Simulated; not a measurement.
# Phonons of CdRe in the Bh ordering, part 2 of 3

The plan: relax CdRe in the Bh ordering, check its phonons, and, if the lattice is stable, compute its Eliashberg function and ρ(T).

DFT PBE, scalar-relativistic, plane waves, PAW.

So far. Step 3 (Relaxation): The largest force is now zero by symmetry and the largest stress component 6.9e-4 GPa. Step 4 (Relaxing tightly for phonons): The largest force is now zero by symmetry and the largest stress component 0.0084 GPa, small enough for phonons. The relaxed cell has a = 2.832, c = 4.910 Å (conventional setting).

The structure was built from a prototype and need not be the compound's stable phase.

## 5. Phonons: q 2×2×1, k 6×6×3

Couplings are defined for a stable lattice alone, so phonons come first.

The input, input.yaml:

```yaml
crystal:
  lattice:
    - [2.8315234929, 0.0, 0.0]
    - [-1.4157617464, 2.4521712762, 0.0]
    - [0.0, 0.0, 4.9104028486]
  atoms:
    - { symbol: Cd, position: [0.3333333333, 0.6666666667, 0.25] }
    - { symbol: Re, position: [0.6666666667, 0.3333333333, 0.75] }
kpoints:
  mp_grid: { grid: [6, 6, 3] }
hamiltonian:
  xc: pbe
scf:
  occupations: { method: methfessel_paxton, width: 0.2 }
output:
  eigenvalues: true
phonons:
  method: dfpt
  qmesh: [2, 2, 1]
  temperatures: { t_max: 1000, t_step: 50 }
  qpath:
    path:
      - [[0.0, 0.0, 0.0], [0.5, 0.0, 0.0], [0.33333333, 0.33333333, 0.0], [0.0, 0.0, 0.0], [0.0, 0.0, 0.5], [0.5, 0.0, 0.5], [0.33333333, 0.33333333, 0.5], [0.0, 0.0, 0.5]]
      - [[0.5, 0.0, 0.5], [0.5, 0.0, 0.0]]
      - [[0.33333333, 0.33333333, 0.5], [0.33333333, 0.33333333, 0.0]]
    npoints: 10
```

Launch:

```bash
$ dft run input.yaml --threads 4 --pin off --max-ram 8192MiB --backend cpu --events-out ev --progress --plain --runs-dir out
```

Numbers of over 12 decimals in the logs are rounded to 6 here.

The program printed:

```text
[...]
Crystal: 2 atoms, lattice volume = 34.095 Å³
Basis set: ecut = 420 eV, 665 PW (Γ), exchange–correlation on 40×40×72 points (8 copies of the dense FFT grid, shifted against one another)
Bands: 22, of which v1, the nominal top of the filled ones, is band 18 counted from 1 (17 counted from 0)
Symmetry: 12 space group operations
k-points: 14 of 108 (time reversal used)
[...]
SCF iter   1: F=—  HF=-19121.197833 eV  |F-HF|=—  |Δ(HF+E_count)|=         —  Δρ=6.39e-3  dr2=1.92e-2  ethr=1.77e-3  ⟨swp⟩=4.7  Hψ=1165  notcnv=0
[...]
SCF iter  10: F=-19121.195201 eV  HF=-19121.195201 eV  |F-HF|=0.00e0  |Δ(HF+E_count)|=  3.64e-12  S|Δr|=    0.00e0  Δρ=3.40e-8  dr2=2.95e-13  ethr=1.00e-12  ⟨swp⟩=4.9  Hψ=1125  notcnv=0
SCF 1 converged in 10 iterations: F = -19121.195201 eV  dr2 = 2.95e-13
[...]
phonons: the bands overlap, so this run is a metal and interpolates without the dipole-dipole term. If the crystal is really an insulator or semiconductor, its LO-TO splitting is missing
NSCF: frozen V_eff on 14 k-points
[...]
DFPT response loops at q = (0, 0, 0) (fractional): preconditioner auto → Kerker (q_TF=auto, 2.740 Å⁻¹) (partly filled bands, converged f_vac=0.000); β = 1.00, the filter's whole step (`scf.mixing.beta` (0.50) is not read by the response loops under this deck's `scf.mixing.preconditioner`; to damp them name `kerker` or `kerker_dos`, under which they read `scf.mixing.beta`, and type it under 1.00, their step now; both keys bind the ground state too); Broyden in place of MSR1
[...]
SCF converged after 10 iterations
Stability not checked: this state was not tested for a lower state beside it, because cold or Methfessel-Paxton smearing, or corrected tetrahedra, fill the levels in a way that the test cannot read (fill_not_monotonic; see scf.lower_state_search)
Free energy (F): -19121.195201 eV
[...]
Internal energy: -19121.189643 eV  (E = F + TS)
E sigma→0 (E₀):  -19121.193811 eV
Entropy (-TS):   -0.005558 eV (-2.779 meV/atom)
Fermi energy:    19.739868 eV
[...]
--- Band table (eV; the first three rows and the last of 14) ---
  k-point 0: bands = [... 14 lower, 15.0357, 17.7770, 18.8258, 18.8258, 21.2972, 21.2972, 23.2150, 33.4905]
  k-point 1: bands = [... 14 lower, 13.5470, 16.8164, 18.8763, 18.8763, 21.2828, 21.2828, 26.5429, 32.0389]
  k-point 2: bands = [... 14 lower, 15.8169, 17.4010, 18.2170, 19.7033, 21.0873, 22.1444, 23.2483, 31.5734]
  k-point 13: bands = [... 14 lower, 17.3064, 17.6615, 18.1746, 19.1293, 22.5001, 23.8221, 24.3267, 26.1960]
--- Phonons (Γ-DFPT): 4 representative perturbations + reference (Σ response iterations 12) ---
  ASR residual: 4.743e-5 → 0.000e0 eV/Å²; symmetrization residual: 4.363e-5 eV/Å²
  ASR residual per site (eV/Å²): 4.74e-5 3.98e-5
  Γ frequencies (cm⁻¹): 0.00 0.00 0.00 74.04 74.04 186.25
--- Phonons (arbitrary-q DFPT): 2 irreducible q on the 2×2×1 mesh ---
  q = [0.0000, 0.0000, 0.0000] (star 1, of the zone-centre solve; hermiticity 9.76e-6, symmetrization 3.00e-11): -0.00 -0.00 -0.00 74.04 74.04 186.25
  q = [0.0000, -0.5000, 0.0000] (star 3, 6 solved perturbations on 26 of 108 k-point pairs; hermiticity 3.85e-5, symmetrization 1.22e-5): -30.10 87.73 111.68 133.82 136.15 211.23
  sum rule: each row above includes the acoustic sum rule's correction from the zone centre's row sums; it moved no ω² by more than (0.34 cm⁻¹)²
  mesh force constants: q→R imaginary residual 7.49e-18; ASR residual 4.743e-5 → 0.000e0 eV/Å²; symmetrization residual 6.217e-15 eV/Å²
  interpolated dispersion: 93 rows × 6 modes
  density of states and harmonic sums: on the 26×26×13 q-mesh, interpolated from the force constants of a 2×2×1 supercell (no non-analytic term)
  largest difference from the sums on the solved wave vectors: F 3.22e-1 eV, S 4.40e-4 and C_V 1.17e-4 eV/K
  zero-point energy: 0.040691 eV/cell   skipped modes (ω ≤ 0): 83, of them read as no rigid motion or as one in doubt: 80 (1.389e-1 modes/cell left out, lowest -30.10 cm⁻¹)   left out of the sums: 2.32e-2 of the cell's modes: C_V's classical limit lies that fraction below 3 k_B per atom; for a crystal, a wire or a layer, F and S can be off by more, and a phonons.interpolated_qmesh denser along its periods is the remedy for the sampling
```

The job ended after 3.6 s (4 threads of Intel Xeon Platinum 8559C (Emerald Rapids), shared host; peak memory 0.47 GiB).

The column dr2 measures how far the density is from self-consistency, as an energy; F and HF (Harris–Foulkes) agree once it is small.

This step gave:

```
share of imaginary modes in the plain interpolation between solved wavevectors : 0.0247
highest frequency, solved or plainly interpolated                              : 211.2 cm⁻¹
```

Solved on the 2×2×1 mesh alone; all other wavevectors are interpolated, and an axis with one point has no dispersion of its own. Phonon branches along the path, in cm⁻¹:

```
    point  branch 1  branch 2  branch 3  branch 4  branch 5  branch 6
        Γ         0         0         0        74        74       186
  halfway        -7        52        93        99       156       166
        M       -30        88       112       134       136       211
  halfway        50        91       122       132       139       202
        K        94        96        99       126       176       179
  halfway        34        60        94       116       161       164
        Γ         0         0         0        74        74       186
  halfway        27        27        69        69        69       173
        A        45        45        58        58       114       147
  halfway        28        88       101       106       138       154
        L       -23        98       110       129       136       210
  halfway        54        97       126       128       136       201
        H        96        99        99       126       176       176
  halfway        40       104       104       106       136       164
        A        45        45        58        58       114       147
jump to L       -23        98       110       129       136       210
  halfway       -27        92       111       133       135       211
        M       -30        88       112       134       136       211
jump to H        96        99        99       126       176       176
  halfway        96        97        99       126       176       178
        K        94        96        99       126       176       179
```

The phonon branches as a text plot (rows in cm⁻¹):

```
    206 |      *****                      ***            ****
    196 |           *  *                 *   **
    186 |**   *       * *    ***        *       ***
    176 |  ***       *   *  *   *      *       *   *         ****
    166 |             *   **     *              *   *
    156 |    **     *  * **                   *
    146 |      *        *  *      *****          *   ****
    136 |   *   ****   **             *** ****    ****   ****
    126 |     **  *****  *              ***********      *   ****
    116 |  * *  **  *  ** * *     **** *   ** *  ***  ***  **
    106 |     **      *  * *         ******     *  ****  **
     96 | *  *     ****   *  *         * **********  * * *** ****
     86 |  **   ***   **   **    *  * *         *    *      *
     75 |**   **    *   *    ****    **       *  *    *
     65 |  * *         * *  *    * **                  **
     55 |               * *  *  * ***        *    *     *
     45 | * *      *     * *      ***              **  **
     35 |  *              * *    *   **              **
     25 |**                **** *           *
     15 |****     *          ***       *
      5 |*                    **        *
     -5 |
    -15 |    *                           * *
    -25 |     ****                        *              ****
         Γ       M   K        Γ   A        L   H       A|L M|H  K
```

Lowest modes at the softest wavevector of the mesh. Modes at q = (0.500, 0.000, 0.000), with each element's share of the kinetic energy (negative means imaginary):

```
mode  frequency (cm⁻¹)  Cd %  Re %
   1             -30.1     3    97
   2              87.7    18    82
   3             111.7    97     3
   4             133.8     2    98
   5             136.1    82    18
   6             211.2    98     2
```

Displacements in mode 1 (-30.1 cm⁻¹), the largest set to 1, in the home cell:
```
Cd1  0.13 -0.22  0.00
Re2  0.58 -1.00  0.00
```

Displacements in mode 6 (211.2 cm⁻¹), the largest set to 1, in the home cell:
```
Cd1 1.00 0.58 0.00
Re2 0.11 0.07 0.00
```

Among the solved wavevectors the lowest mode, translations apart, is -30.1 cm⁻¹, imaginary.

## 6. Lattice stability: q 3×3×2, k 9×9×4

An imaginary mode on so few k-points may come from the sampling, so the phonons are repeated with another q and k mesh.

Changes to input.yaml since step 5:

```diff
@@ -9,3 +9,3 @@
 kpoints:
-  mp_grid: { grid: [6, 6, 3] }
+  mp_grid: { grid: [9, 9, 4] }
 hamiltonian:
@@ -18,3 +18,3 @@
   method: dfpt
-  qmesh: [2, 2, 1]
+  qmesh: [3, 3, 2]
   temperatures: { t_max: 1000, t_step: 50 }
```

The program printed:

```text
[...]
Crystal: 2 atoms, lattice volume = 34.095 Å³
Basis set: ecut = 420 eV, 665 PW (Γ), exchange–correlation on 40×40×72 points (8 copies of the dense FFT grid, shifted against one another)
Bands: 22, of which v1, the nominal top of the filled ones, is band 18 counted from 1 (17 counted from 0)
Symmetry: 12 space group operations
k-points: 36 of 324 (time reversal used)
[...]
SCF iter   1: F=—  HF=-19121.220214 eV  |F-HF|=—  |Δ(HF+E_count)|=         —  Δρ=1.10e-2  dr2=7.89e-2  ethr=1.77e-3  ⟨swp⟩=4.7  Hψ=2939  notcnv=0
[...]
SCF iter   9: F=-19121.202440 eV  HF=-19121.202440 eV  |F-HF|=3.64e-12  |Δ(HF+E_count)|=  2.55e-11  S|Δr|=    0.00e0  Δρ=1.78e-7  dr2=9.02e-12  ethr=1.00e-12  ⟨swp⟩=3.9  Hψ=3537  notcnv=0
SCF 1 converged in 9 iterations: F = -19121.202440 eV  dr2 = 9.02e-12
[...]
WARN: eigensolver did not converge in 3 slots of this pass, the one above among them; of largest residual over every band (k=16): 1 band(s) unlocked (lowest unlocked band 21, counted from 0; max residual 7.83e-6 eV among the unlocked bands, 7.83e-6 eV over every band); of lowest unlocked band (k=0): band 21
[...]
SCF converged after 9 iterations
[...]
Free energy (F): -19121.202440 eV
[...]
Internal energy: -19121.202019 eV  (E = F + TS)
E sigma→0 (E₀):  -19121.202335 eV
Entropy (-TS):   -0.000421 eV (-0.211 meV/atom)
Fermi energy:    19.798726 eV
[...]
--- Band table (eV; the first three rows and the last of 36) ---
  k-point 0: bands = [... 14 lower, 14.9620, 17.8001, 18.6741, 18.6741, 21.2365, 21.2365, 23.2440, 33.4108]
  k-point 1: bands = [... 14 lower, 14.1204, 17.0201, 18.7075, 18.7075, 21.2275, 21.2275, 25.3893, 32.5210]
  k-point 2: bands = [... 14 lower, 12.2897, 16.6616, 18.7426, 18.7426, 21.2161, 21.2161, 28.1070, 31.1407]
  k-point 35: bands = [... 14 lower, 17.1763, 17.5064, 18.0178, 19.8250, 21.6753, 24.3789, 25.4059, 25.9332]
[...]
ASR residual: 1.913e-4 → 0.000e0 eV/Å²; symmetrization residual: 4.672e-5 eV/Å²
  ASR residual per site (eV/Å²): 1.24e-4 1.91e-4
  Γ frequencies (cm⁻¹): 0.00 0.00 0.00 75.57 75.57 187.84
--- Phonons (arbitrary-q DFPT): 6 irreducible q on the 3×3×2 mesh ---
[...]
q = [0.0000, 0.0000, -0.5000] (star 1, 4 solved perturbations in 222 linear systems a pass and spin channel, the states on 75 of 324 k-point pairs; hermiticity 6.99e-9, symmetrization 3.49e-9): 49.20 49.20 60.83 60.83 120.69 151.93
[...]
interpolated dispersion: 93 rows × 6 modes
[...]
```

Elapsed: 31 s, on 4 threads; peak memory 0.67 GiB.

This step gave:

* share of imaginary modes in the plain interpolation between solved wavevectors: 0.0562
* highest frequency, solved or plainly interpolated: 213.7 cm⁻¹

Solved on the 3×3×2 mesh alone; all other wavevectors are interpolated. Phonon branches along the path, in cm⁻¹:

```
    point  branch 1  branch 2  branch 3  branch 4  branch 5  branch 6
        Γ         0         0         0        76        76       188
  halfway        16        67        88        94       153       170
        M       -53        94       102       113       138       208
  halfway       -52        85        89       132       139       200
        K       -49        64        82       126       175       180
  halfway        13        72        87       110       162       164
        Γ         0         0         0        76        76       188
  halfway        30        30        71        71        74       176
        A        49        49        61        61       121       152
  halfway        45        51        91       122       154       166
        L        32        49       112       130       154       214
  halfway        34        47       118       142       151       204
        H        32        48       113       148       176       183
  halfway        46        48       105       125       154       174
        A        49        49        61        61       121       152
jump to L        32        49       112       130       154       214
  halfway       -31        71       113       118       148       211
        M       -53        94       102       113       138       208
jump to H        32        48       113       148       176       183
  halfway       -10        48       100       138       178       178
        K       -49        64        82       126       175       180
```

The phonon branches as a text plot (rows in cm⁻¹):

```
    208 |       ***                      *****           ****
    197 |      *   **                   *     *  **
    186 |***  *       ***    ***       *       **  *         *
    175 |   **       *   * **   **             *    *        ****
    164 |    *        *   *                     *
    153 |     *     *  * *        *************************  *
    142 |      *** *    *  *         *       *    *   *    ** *
    130 |   *     ******            *  ******      *   * *     **
    119 |        **      *  *     **        *** ******  * **
    108 |  *  ***         *           * ****   *    * *  ******
     97 |    ******        * *       * *             *      *  *
     86 | *** **   ************  *  * *                *        *
     75 |** **      *  * ** * ***    *                **   *
     64 |  *         **    *    *****                   * *     *
     53 | * *               **    *********** ***   ******   * *
     42 |  *                           **    *   ****         *
     30 |**                 ***  *       ********        *   **
     19 |****              * ****
      8 |*                *   **
     -3 |
    -14 |    *                                            *
    -25 |                *                                     *
    -36 |     *         *                                  *
    -47 |      *********                                    *   *
         Γ       M   K        Γ   A        L   H       A|L M|H  K
```

Lowest modes at the softest wavevector of the mesh. Modes at q = (-0.333, -0.333, 0.000), with each element's share of the kinetic energy (negative means imaginary):

```
mode  frequency (cm⁻¹)  Cd %  Re %
   1             -49.1     5    95
   2              64.5     0   100
   3              82.1     0   100
   4             126.4   100     0
   5             175.1   100     0
   6             180.1    95     5
```

Displacements in mode 1 (-49.1 cm⁻¹), the largest set to 1, in the home cell (x, y, z of the real part, then of the imaginary part):
```
Cd1  0.15  0.26  0.00 -0.26  0.15  0.00
Re2 -0.50 -0.87  0.00 -0.87  0.50  0.00
```

Displacements in mode 6 (180.1 cm⁻¹), the largest set to 1, in the home cell (x, y, z of the real part, then of the imaginary part):
```
Cd1 -0.56  0.83  0.00 -0.83 -0.56  0.00
Re2  0.18 -0.01  0.00 -0.01 -0.18  0.00
```

The modes has structure finer than the step of the table below, so its rows give means over 10 cm⁻¹, whole bins alone (the curve runs from -62.8 to 230 cm⁻¹). Peaks (cm⁻¹: height): Cd 111.8: 0.0282, 154.1: 0.0494, 192.7: 0.0264; Re -48.1: 0.0103, 49.3: 0.0402, 115.5: 0.0223, 154.1: 0.0164.

Phonopy on the run's constants, 21x21x11 mesh, Gaussian sigma 2.1 cm⁻¹. Modes against wavenumber; means over each step; values in 1/cm⁻¹/cell:

```
wavenumber (cm⁻¹)       Cd       Re
              -50   3.2e-4  0.00696
              -40   4.1e-4  0.00908
              -30   3.4e-4  0.00722
              -20   2.7e-4  0.00577
              -10   1.4e-4  0.00276
                0   8.9e-5  0.00149
               10   3.9e-4  0.00407
               20  0.00142   0.0106
               30  0.00261   0.0201
               40  0.00308   0.0249
               50  0.00771   0.0340
               60  0.00660   0.0178
               70  0.00857   0.0157
               80   0.0122   0.0156
               90   0.0134   0.0186
              100   0.0166   0.0199
              110   0.0250   0.0210
              120   0.0176   0.0160
              130   0.0171   0.0108
              140   0.0223  0.00552
              150   0.0387   0.0127
              160   0.0218  0.00667
              170   0.0154  0.00594
              180   0.0139  0.00346
              190   0.0224  0.00165
              200   0.0208  0.00110
              210   0.0104   5.3e-4
              220   1.9e-4   1.1e-5
```

No LO-TO term; unit eigenvectors of the mass-weighted matrix. Modes at Γ, with each element's share of the kinetic energy:

```
mode  frequency (cm⁻¹)  symmetry  Cd %  Re %
   1               0.0   unnamed    38    62
   2               0.0   unnamed    38    62
   3               0.0   unnamed    38    62
   4              75.6        E'    62    38
   5              75.6        E'    62    38
   6             187.8      A2''    62    38
```

Displacements in mode 4 (75.6 cm⁻¹), the largest set to 1:
```
Cd1  1.00  0.00  0.00
Re2 -0.60  0.00  0.00
```

Displacements in mode 6 (187.8 cm⁻¹), the largest set to 1:
```
Cd1  0.00  0.00  1.00
Re2  0.00  0.00 -0.60
```

Among the solved wavevectors the lowest mode, translations apart, is -49.1 cm⁻¹, imaginary.

(Continued in part 3 of 3.)

[Logs are printed without paths, hosts, clocks, repeated set-up lines and the standing remarks that a program may print on its own settings, such as how far it seeks lower states.]

[Hosts, paths, dates, database ids (printed as entryN), source tags and the programs' standing remarks are cut or masked in the printed files.]
